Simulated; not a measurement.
## How much does Nb in W(100), 2x2 scatter?

How strong a scatterer is Nb in W(100), 2x2, and does relaxation matter?

Method: plane-wave DFT, PBE, PAW files; ballistic transport by layer matching (Landauer), zero bias; PAW set soft_1.

## (1) The structure

The cell holds 72 atoms: 71 W and 1 Nb. Cell: a = 6.330 Å, b = 6.330 Å, c = 28.483 Å, α = 90.0°, β = 90.0°, γ = 90.0°. It derives from W. Regions: lead, 40 atoms (40 W); scattering region, 32 atoms (31 W and 1 Nb). The structure is stacked along c, and the current runs across the ab planes.

## (2) Transmission at ideal sites

The defect sits in one plane of the supercell, all atoms on ideal sites; the layers about the cell's end are the lead. The mesh across the current, 8×8, is finer than the density's, because channels open and close sharply across the zone. Energies from -0.1 to 0.1 eV in steps of 0.05 eV are too few for the program's thermal sum, so it prints no conductance; for a metal the transmission near the Fermi level serves, at a fraction of the cost.

Input file input.yaml:

```yaml
crystal:
  lattice:
    - [6.3296, 0.0, 0.0]
    - [0.0, 6.3296, 0.0]
    - [0.0, 0.0, 28.4832]
  atoms:
    - { symbol: W, position: [0.0, 0.0, 0.0277777778] }
    - { symbol: W, position: [0.0, 0.5, 0.0277777778] }
    - { symbol: W, position: [0.5, 0.0, 0.0277777778] }
    - { symbol: W, position: [0.5, 0.5, 0.0277777778] }
    - { symbol: W, position: [0.25, 0.25, 0.0833333333] }
    - { symbol: W, position: [0.25, 0.75, 0.0833333333] }
    - { symbol: W, position: [0.75, 0.25, 0.0833333333] }
    - { symbol: W, position: [0.75, 0.75, 0.0833333333] }
    - { symbol: W, position: [0.0, 0.0, 0.1388888889] }
    - { symbol: W, position: [0.0, 0.5, 0.1388888889] }
    - { symbol: W, position: [0.5, 0.0, 0.1388888889] }
    - { symbol: W, position: [0.5, 0.5, 0.1388888889] }
    - { symbol: W, position: [0.25, 0.25, 0.1944444444] }
    - { symbol: W, position: [0.25, 0.75, 0.1944444444] }
    - { symbol: W, position: [0.75, 0.25, 0.1944444444] }
    - { symbol: W, position: [0.75, 0.75, 0.1944444444] }
    - { symbol: W, position: [0.0, 0.0, 0.25] }
    - { symbol: W, position: [0.0, 0.5, 0.25] }
    - { symbol: W, position: [0.5, 0.0, 0.25] }
    - { symbol: W, position: [0.5, 0.5, 0.25] }
    - { symbol: W, position: [0.25, 0.25, 0.3055555556] }
    - { symbol: W, position: [0.25, 0.75, 0.3055555556] }
    - { symbol: W, position: [0.75, 0.25, 0.3055555556] }
    - { symbol: W, position: [0.75, 0.75, 0.3055555556] }
    - { symbol: W, position: [0.0, 0.0, 0.3611111111] }
    - { symbol: W, position: [0.0, 0.5, 0.3611111111] }
    - { symbol: W, position: [0.5, 0.0, 0.3611111111] }
    - { symbol: W, position: [0.5, 0.5, 0.3611111111] }
    - { symbol: W, position: [0.25, 0.25, 0.4166666667] }
    - { symbol: W, position: [0.25, 0.75, 0.4166666667] }
    - { symbol: W, position: [0.75, 0.25, 0.4166666667] }
    - { symbol: W, position: [0.75, 0.75, 0.4166666667] }
    - { symbol: W, position: [0.0, 0.0, 0.4722222222] }
    - { symbol: W, position: [0.0, 0.5, 0.4722222222] }
    - { symbol: W, position: [0.5, 0.0, 0.4722222222] }
    - { symbol: W, position: [0.5, 0.5, 0.4722222222] }
    - { symbol: Nb, position: [0.25, 0.25, 0.5277777778] }
    - { symbol: W, position: [0.25, 0.75, 0.5277777778] }
    - { symbol: W, position: [0.75, 0.25, 0.5277777778] }
    - { symbol: W, position: [0.75, 0.75, 0.5277777778] }
    - { symbol: W, position: [0.0, 0.0, 0.5833333333] }
    - { symbol: W, position: [0.0, 0.5, 0.5833333333] }
    - { symbol: W, position: [0.5, 0.0, 0.5833333333] }
    - { symbol: W, position: [0.5, 0.5, 0.5833333333] }
    - { symbol: W, position: [0.25, 0.25, 0.6388888889] }
    - { symbol: W, position: [0.25, 0.75, 0.6388888889] }
    - { symbol: W, position: [0.75, 0.25, 0.6388888889] }
    - { symbol: W, position: [0.75, 0.75, 0.6388888889] }
    - { symbol: W, position: [0.0, 0.0, 0.6944444444] }
    - { symbol: W, position: [0.0, 0.5, 0.6944444444] }
    - { symbol: W, position: [0.5, 0.0, 0.6944444444] }
    - { symbol: W, position: [0.5, 0.5, 0.6944444444] }
    - { symbol: W, position: [0.25, 0.25, 0.75] }
    - { symbol: W, position: [0.25, 0.75, 0.75] }
    - { symbol: W, position: [0.75, 0.25, 0.75] }
    - { symbol: W, position: [0.75, 0.75, 0.75] }
    - { symbol: W, position: [0.0, 0.0, 0.8055555556] }
    - { symbol: W, position: [0.0, 0.5, 0.8055555556] }
    - { symbol: W, position: [0.5, 0.0, 0.8055555556] }
    - { symbol: W, position: [0.5, 0.5, 0.8055555556] }
    - { symbol: W, position: [0.25, 0.25, 0.8611111111] }
    - { symbol: W, position: [0.25, 0.75, 0.8611111111] }
    - { symbol: W, position: [0.75, 0.25, 0.8611111111] }
    - { symbol: W, position: [0.75, 0.75, 0.8611111111] }
    - { symbol: W, position: [0.0, 0.0, 0.9166666667] }
    - { symbol: W, position: [0.0, 0.5, 0.9166666667] }
    - { symbol: W, position: [0.5, 0.0, 0.9166666667] }
    - { symbol: W, position: [0.5, 0.5, 0.9166666667] }
    - { symbol: W, position: [0.25, 0.25, 0.9722222222] }
    - { symbol: W, position: [0.25, 0.75, 0.9722222222] }
    - { symbol: W, position: [0.75, 0.25, 0.9722222222] }
    - { symbol: W, position: [0.75, 0.75, 0.9722222222] }
kpoints:
  mp_grid: { grid: [4, 4, 1] }
hamiltonian:
  xc: pbe
  pseudopotentials: { kind: paw, paw: { folder: soft_1 } }
scf:
  occupations: { method: fermi_dirac, width: 0.1 }
output:
  transmission: { leads: [[0, 4]], kmesh: [8, 8], e_range: [-0.1, 0.1], de: 0.05 }
  write_potential: true
  write_density: true
  volumetric_format: npy
  elf: true
```

Started as:

```console
$ dft run input.yaml --threads 4 --pin off --max-ram 15360MiB --backend cpu --events-out ev --progress --plain --runs-dir out
```

Numbers of over 12 decimals in the logs are rounded to 6 here.

What it wrote:

```text
Engine: dft, x86_64-unknown-linux-gnu
Pseudopotentials: kind: paw
Pseudopotential: W, paw, valence charge 14, recommended cutoff 420 eV (normal), soft_1/W.paw
Pseudopotential: Nb, paw, valence charge 13, recommended cutoff 420 eV (normal), soft_1/Nb.paw
Functional definition: PBE
  parameter kappa = 0.804
  parameter beta = 0.066725
  exchange = pbe_x(kappa = kappa, mu = beta*pi^2/3)
  correlation = pbe_c(beta = beta)
Crystal: 72 atoms, lattice volume = 1141.146 Å³
Basis set: ecut = 420 eV, 22299 PW (Γ)
Bands: 605, of which v1, the nominal top of the filled ones, is band 504 counted from 1 (503 counted from 0)
Symmetry: 16 space group operations
Space group: P4/mmm (ITA 123), of the structure as read, at distance tolerance 1.0e-4 Å
k-points: 6 of 16
Non-local potential: W, projectors of the file, l = 0: 3, l = 1: 2, l = 2: 2, l = 3: 1
Non-local potential: Nb, projectors of the file, l = 0: 3, l = 1: 2, l = 2: 2, l = 3: 1
PAW form: soft (Blöchl's): semilocal exchange-correlation on the pseudo side does not see the compensation charge
PAW one-centre angular grid: W, 590 points (default); XC on 64 Gauss nodes
PAW one-centre angular grid: Nb, 590 points (default); XC on 64 Gauss nodes
Initial density: superposition of atomic densities (chi_scale 0.1, normalization cell, long waves of neutral atoms (reshape's long-wave potential 2.08 eV rms, cloud 3.26 Å wide))
Initial wavefunctions: pseudopotential atomic-orbital guess
Functional: x = pbe(κ = 0.804, μ = 0.219515), c = pbe(β = 0.066725)
SCF iter   1: F=—  HF=-741970.485015 eV  |F-HF|=—  |Δ(HF+E_count)|=         —  Δρ=6.67e-2  dr2=1.01e2  ethr=3.10e-3  ⟨swp⟩=5.3  Hψ=13200  notcnv=0
preconditioner: auto → Kerker (q_TF=auto, 2.672 Å⁻¹)  [metal: Δε(μ)=0.017 eV  Ē_g=5.381 eV  σ=0.100 eV  W_gap=0.04  n_scr=372 (ndim 8)  ℏωp=22.8 eV  f_vac=0.000  D(μ)=33.62/eV (n_scr^D=248)]
SCF iter   2: F=—  HF=-741959.128921 eV  |F-HF|=—  |Δ(HF+E_count)|=    1.14e1  Δρ=4.00e-2  dr2=4.12e1  ethr=3.10e-3  ⟨swp⟩=3.0  Hψ=5906  notcnv=0  defer=14
SCF iter   3: F=—  HF=-741953.102131 eV  |F-HF|=—  |Δ(HF+E_count)|=    6.03e0  Δρ=3.31e-3  dr2=1.75e0  ethr=3.10e-3  ⟨swp⟩=3.2  Hψ=9617  notcnv=0  defer=15
SCF iter   4: F=—  HF=-741953.067979 eV  |F-HF|=—  |Δ(HF+E_count)|=   3.42e-2  Δρ=8.24e-4  dr2=1.60e-1  ethr=1.74e-4  ⟨swp⟩=1.0  Hψ=3615  notcnv=0  defer=15
SCF iter   5: F=—  HF=-741953.063118 eV  |F-HF|=—  |Δ(HF+E_count)|=   4.86e-3  Δρ=2.77e-4  dr2=1.63e-2  ethr=1.59e-5  ⟨swp⟩=1.0  Hψ=3615  notcnv=0  defer=15
SCF iter   6: F=—  HF=-741953.062774 eV  |F-HF|=—  |Δ(HF+E_count)|=   3.44e-4  Δρ=9.19e-5  dr2=9.88e-4  ethr=1.62e-6  ⟨swp⟩=1.3  Hψ=3847  notcnv=0  defer=15
SCF iter   7: F=—  HF=-741953.062775 eV  |F-HF|=—  |Δ(HF+E_count)|=   1.17e-6  Δρ=2.25e-5  dr2=5.47e-5  ethr=9.81e-8  ⟨swp⟩=1.8  Hψ=4218  notcnv=0  defer=15
SCF iter   8: F=—  HF=-741953.063243 eV  |F-HF|=—  |Δ(HF+E_count)|=   4.67e-4  Δρ=5.06e-6  dr2=4.81e-6  ethr=5.43e-9  ⟨swp⟩=2.0  Hψ=4928  notcnv=0  defer=15
SCF iter   9: F=—  HF=-741953.063243 eV  |F-HF|=—  |Δ(HF+E_count)|=   1.39e-7  Δρ=8.47e-7  dr2=1.96e-7  ethr=4.77e-10  ⟨swp⟩=1.5  Hψ=3885  notcnv=0  defer=15
SCF iter  10: F=-741953.063243 eV  HF=-741953.063243 eV  |F-HF|=1.20e-8  |Δ(HF+E_count)|=   7.10e-9  Δρ=2.62e-7  dr2=1.24e-8  ethr=9.93e-12  ⟨swp⟩=7.5  Hψ=6253  notcnv=0
SCF 1 converged in 10 iterations: F = -741953.063243 eV  dr2 = 1.24e-8
  greatest PAW one-centre occupation: 0.999 electrons in one spin orbital (limit 2), on the W atom at site 38 (counted from 0), in its partial waves of l = 0
transmission: 60 of 555 steps passed
transmission: 118 of 555 steps passed
[...]
transmission: 555 of 555 steps passed
SCF converged after 10 iterations
Free energy (F): -741953.063243 eV
Harris-Foulkes:  -741953.063243 eV  (|F-HF|=1.20e-8)
Internal energy: -741951.858325 eV  (E = F + TS)
E sigma→0 (E₀):  -741952.460784 eV
Entropy (-TS):   -1.204918 eV (-16.735 meV/atom)
Fermi energy:    22.403081 eV
--- Per-component energies (eV) ---
  E_band       = -6006.433026
  E_kinetic    = 30329.439343
  E_local      = -39017.027691  (includes V_loc(G=0)·N_el)
  E_nonlocal   = -1714.478577
  E_hartree    = 16345.364264
  E_xc         = -19181.436656
  E_vxc        = -16637.629571  (∫ρ·V_xc dr)
  E_paw        = -612111.185576  (= ΣΔE_a)
  E_vpaw       = -11657.475038  (= ΣTr[D̂ρ^β])
  E_aug_tail   = 0.010499  (compensation charges beyond the density's cutoff)
  E_ewald      = -116602.543931
  E_smearing   = -1.204918  (= −TS)
  E_closure    = -0.000000  (closes the sum)
  Σ components = -741953.063243   (vs F -741953.063243, Δ=0.00e0)
--- Band table (eV; the first three rows and the last of 6) ---
  k-point 0: bands = [... 500 lower, 22.3420, 22.3461, 22.3547, 22.3724, 22.3811, 22.3959, 22.3959, 22.4121, ... 97 higher]
  k-point 1: bands = [... 500 lower, 22.3243, 22.3321, 22.3579, 22.3596, 22.3855, 22.3898, 22.4552, 22.4575, ... 97 higher]
  k-point 2: bands = [... 500 lower, 22.4935, 22.4958, 22.5069, 22.5184, 22.5775, 22.5792, 22.5911, 22.6168, ... 97 higher]
  k-point 5: bands = [... 500 lower, 21.7176, 21.7320, 21.7433, 21.7433, 22.5337, 22.5337, 22.5542, 22.5727, ... 97 higher]
--- Transmission ---
  basis      : 349 plane waves across, 37 finite elements along
  points     : 15, standing for a mesh of 8 x 8
  energies   : 5 from -0.100000 to 0.100000 eV about the Fermi level, 0.050000 eV apart; the leads are filled to 0.000000 eV, and channels, transmission and decay are at 0.000000 eV
  crystal 0  : W4, at the sites [0, 4], period 1.5824 Å, over 26.90 Å; its Hamiltonian steps by up to 0.9 meV
    offset         : up to 0.0000 Å between an atom of the period and one for which it stands
    channels       : 5.281250e0 a spin
    conductance    : none, the energies end too early or step too widely for 300 K: set another output.transmission.e_range or a lower de, or, where they end at an eighth of basis.ecutwfc, a higher one
    slowest decay  : 0.0385 /Å at (0.5000, 0.5000)
  junction   : crystal 0 to crystal 0, 0.88 to 27.79 Å
    transmission   : 4.694019e0 a spin
    conductance    : none, the energies end too early or step too widely for 300 K: set another output.transmission.e_range or a lower de, or, where they end at an eighth of basis.ecutwfc, a higher one
```

It took 4.4 min on 4 threads of Intel Xeon Platinum 8488C (Sapphire Rapids), shared host; peak memory 11 GiB.

In the SCF lines HF is the Harris–Foulkes energy and dr2 the Hartree energy of the density residual, in eV; the loop may stop once dr2 is under the threshold and the program's other checks hold. Hψ counts applications of the Hamiltonian.

This run has no spin polarisation although its electron count is odd.

Numbers from this step:

* free energy: -741953.0632 eV
* energy at zero smearing: -741952.4608 eV
* Fermi energy: 22.40 eV
* cell area: 40.06 Å²
* transmission per spin nearest the Fermi level: 4.694
* open channels per spin nearest the Fermi level: 5.281
* step of the lead's potential: 0.9 meV

Per spin. Table of transmission, zone mean by energy, zero at the Fermi level:

```tsv
energy (eV)	transmission, zone mean
-0.1000	4.51
-0.0500	4.51
0.0000	4.69
0.0500	5.02
0.1000	5.05
```

Per spin. Table of open channels, zone mean, lead by energy, zero at the Fermi level:

```tsv
energy (eV)	open channels, zone mean, lead
-0.1000	4.72
-0.0500	4.66
0.0000	5.28
0.0500	5.66
0.1000	5.53
```

Transmission over k1 and k2. At 0.0000 eV from the Fermi level.

Values, 8 rows by 8 columns:
```
 1.9  1.0  2.9  4.0  4.9  4.0  2.9  1.0
 2.0  2.9  2.0  4.4  6.8  4.4  2.0  2.9
 3.9  4.0  4.4 11.4 13.2 11.4  4.4  4.0
 4.0  4.9  6.8 13.2 13.7 13.2  6.8  4.9
 3.9  4.0  4.4 11.4 13.2 11.4  4.4  4.0
 2.0  2.9  2.0  4.4  6.8  4.4  2.0  2.9
 1.9  1.0  2.9  4.0  4.9  4.0  2.9  1.0
 0.0  1.9  2.0  3.9  4.0  3.9  2.0  1.9
```
Columns: k1 (b1) from -0.5 to 0.375; rows upwards: k2 (b2) from -0.5 to 0.375.

Open channels over k1 and k2. At 0.0000 eV from the Fermi level.

Ten even steps from '0' (0.0) to '9' (14.0):
```
10223220
12155512
22599952
23599953
22599952
12155512
10223220
01122211
```
Columns: k1 (b1) from -0.5 to 0.375; rows upwards: k2 (b2) from -0.5 to 0.375.

Electrostatic potential energy in the ca plane at fractional y = 0.250, with atoms of W and Nb within 0.2 Å of it. With pseudopotentials it is smooth inside the atoms' cores, unlike the true potential.

Ten even steps from '0' (-24 eV) to '9' (23 eV), each cell a mean:
```
99999999999999999999999999999999999999999999
89999755689999755799998655799998656899997556
58998310269997300379996201389985101589973102
27996100038995000059983000169972000279961000
27996100038995000059983000169972000279961000
58998410269997300379996201489985101589973102
89999755689999755799998656799998656899997556
99999999999999999999999999999999999999999999
99999999999999999999999999999999999999999999
99999987899999877899999878999999878999999878
69998632479998522589997422689996323699985324
38997200048996100169984000279983000389962000
27996100038984000058983000069972000279961000
38997200048996100169984000279983000389972000
79998632479998522589997423689996323799985324
99999987899999887899999878999999878999999878
99999999999999999999999999999999999999999999
```
Columns run along c (16.0 Å, from fractional 0.22 to 0.78 of the cell; values clipped at the 3rd and 97th percentile), rows up along a (6.3 Å). Atoms in or near the plane, at fractional coordinates: W at (0.31, 0.25), W at (0.31, 0.75), W at (0.42, 0.25), W at (0.42, 0.75), Nb at (0.53, 0.25), W at (0.53, 0.75), W at (0.64, 0.25), W at (0.64, 0.75), W at (0.75, 0.25), W at (0.75, 0.75).

ELF in the ca plane at fractional y = 0.250, with atoms of W and Nb within 0.2 Å of it. It is the smooth field of the valence electrons, not physical close to the nuclei.

Values, 9 rows by 16 columns, each cell a mean:
```
0.42 0.43 0.26 0.39 0.45 0.28 0.35 0.47 0.32 0.33 0.47 0.35 0.28 0.45 0.39 0.26
0.34 0.33 0.54 0.38 0.33 0.52 0.43 0.35 0.47 0.47 0.35 0.43 0.51 0.34 0.38 0.54
0.34 0.32 0.51 0.39 0.30 0.49 0.43 0.31 0.47 0.47 0.31 0.44 0.49 0.30 0.39 0.51
0.40 0.41 0.30 0.36 0.44 0.30 0.33 0.47 0.32 0.32 0.47 0.33 0.30 0.44 0.36 0.30
0.46 0.46 0.34 0.45 0.45 0.36 0.43 0.46 0.37 0.38 0.46 0.43 0.36 0.45 0.45 0.34
0.37 0.38 0.41 0.35 0.41 0.39 0.36 0.43 0.38 0.38 0.43 0.36 0.39 0.41 0.35 0.41
0.33 0.31 0.45 0.39 0.28 0.46 0.44 0.26 0.51 0.51 0.26 0.44 0.46 0.28 0.39 0.45
0.35 0.36 0.50 0.36 0.38 0.47 0.39 0.39 0.46 0.46 0.39 0.39 0.47 0.38 0.36 0.50
0.45 0.45 0.30 0.43 0.45 0.33 0.40 0.46 0.33 0.33 0.46 0.40 0.33 0.45 0.43 0.30
```
Columns run along c (16.0 Å, from fractional 0.22 to 0.78 of the cell), rows up along a (6.3 Å). Atoms in or near the plane, at fractional coordinates: W at (0.31, 0.25), W at (0.31, 0.75), W at (0.42, 0.25), W at (0.42, 0.75), Nb at (0.53, 0.25), W at (0.53, 0.75), W at (0.64, 0.25), W at (0.64, 0.75), W at (0.75, 0.25), W at (0.75, 0.75).

Valence density in the ca plane at fractional y = 0.250, with atoms of W and Nb within 0.2 Å of it. It is the smooth field of the valence electrons, not physical close to the nuclei.

Ten even steps from '0' (0.3 e/Å³) to '9' (5.6 e/Å³), each cell a mean:
```
00000000000000000000000000000000000000000000
00000011000000011000000011000000010000000110
10000256410000366300001465200001575100002564
30000499720001699610002899400003998300005998
30000499720001699610002899400003998300005997
10000256410000366300001465200001564100002564
00000011000000011000000011000000010000000110
00000000000000000000000000000000000000000000
00000000000000000000000000000000000000000000
00000000000000000000000000000000000000000000
00000133200000133100000232100000232000001332
20000389610001599510001687300002797200004896
30000599820001699610002788400003999300005998
20000389610001588410001587300002797200004896
00000123100000133100000132100000232000001231
00000000000000000000000000000000000000000000
00000000000000000000000000000000000000000000
```
Columns run along c (16.0 Å, from fractional 0.22 to 0.78 of the cell), rows up along a (6.3 Å). Atoms in or near the plane, at fractional coordinates: W at (0.31, 0.25), W at (0.31, 0.75), W at (0.42, 0.25), W at (0.42, 0.75), Nb at (0.53, 0.25), W at (0.53, 0.75), W at (0.64, 0.25), W at (0.64, 0.75), W at (0.75, 0.25), W at (0.75, 0.75).

Over the solved energies the transmission per spin lies between 4.51 and 5.05, out of 5.17 channels of the lead on average (up to 5.66).

## (3) Resistance at ideal sites

This step: plane-wave DFT, PBE, PAW files; ballistic transport by layer matching (Landauer), zero bias; area resistance of the defect plane and resistivity an atomic per cent; PAW set soft_1.

Numbers from this step:

| Quantity | Value |
| --- | --- |
| area resistance | 0.09630 fΩ m² |
| T over the leads' mean channel count | 0.9117 |
| resistivity per at.% scaled from this dense plane, with the factor 3/4 for isotropic scattering | 1.826 µΩ cm |

Averaged over the energies near the Fermi level, 91.2 % of the channels pass, which makes 0.0963 fΩ m².

By hand, with T and the leads' channels N averaged over the energies near the Fermi level: RA = A (h/2e²)(1/T − 1/N) = 40.06×10⁻²⁰ m² × 12 906 Ω × (1/4.739 − 1/5.198) = 0.0963 fΩ m². Per atomic per cent: RA × A / V_atom × 0.01 × 3/4 = 1.83 µΩ cm, with the host's V_atom = 15.85 Å³.

## (4) Outcome

```yaml
share_of_channels_that_pass_rigid: 0.912
area_resistance_rigid: 0.0963 fΩ m²
resistivity_per_at_from_the_area_resistance_times_3_over_4_rigid: 1.83 µΩ cm
```

In words: The plane of defects adds 0.096 fΩ m². Scaled to one atomic per cent that is 2.4 µΩ cm as it stands and 1.8 with the factor 3/4 for isotropic scattering on a spherical Fermi surface. These are rough estimates of the dilute value, not bounds. One Nb in each 2x2 cell reflects 8.8 % of the lead's channels. The defects form a dense periodic sheet that scatters coherently, unlike a dilute random alloy. T and N are means over the solved energies nearest the Fermi level. Spin-orbit coupling is left out, which matters for W.

[Logs are printed without paths, hosts, clocks, repeated set-up lines and the standing remarks that a program may print on its own settings, such as how far it seeks lower states.]

[Hosts, paths, dates, database ids (printed as entryN), source tags and the programs' standing remarks are cut or masked in the printed files.]
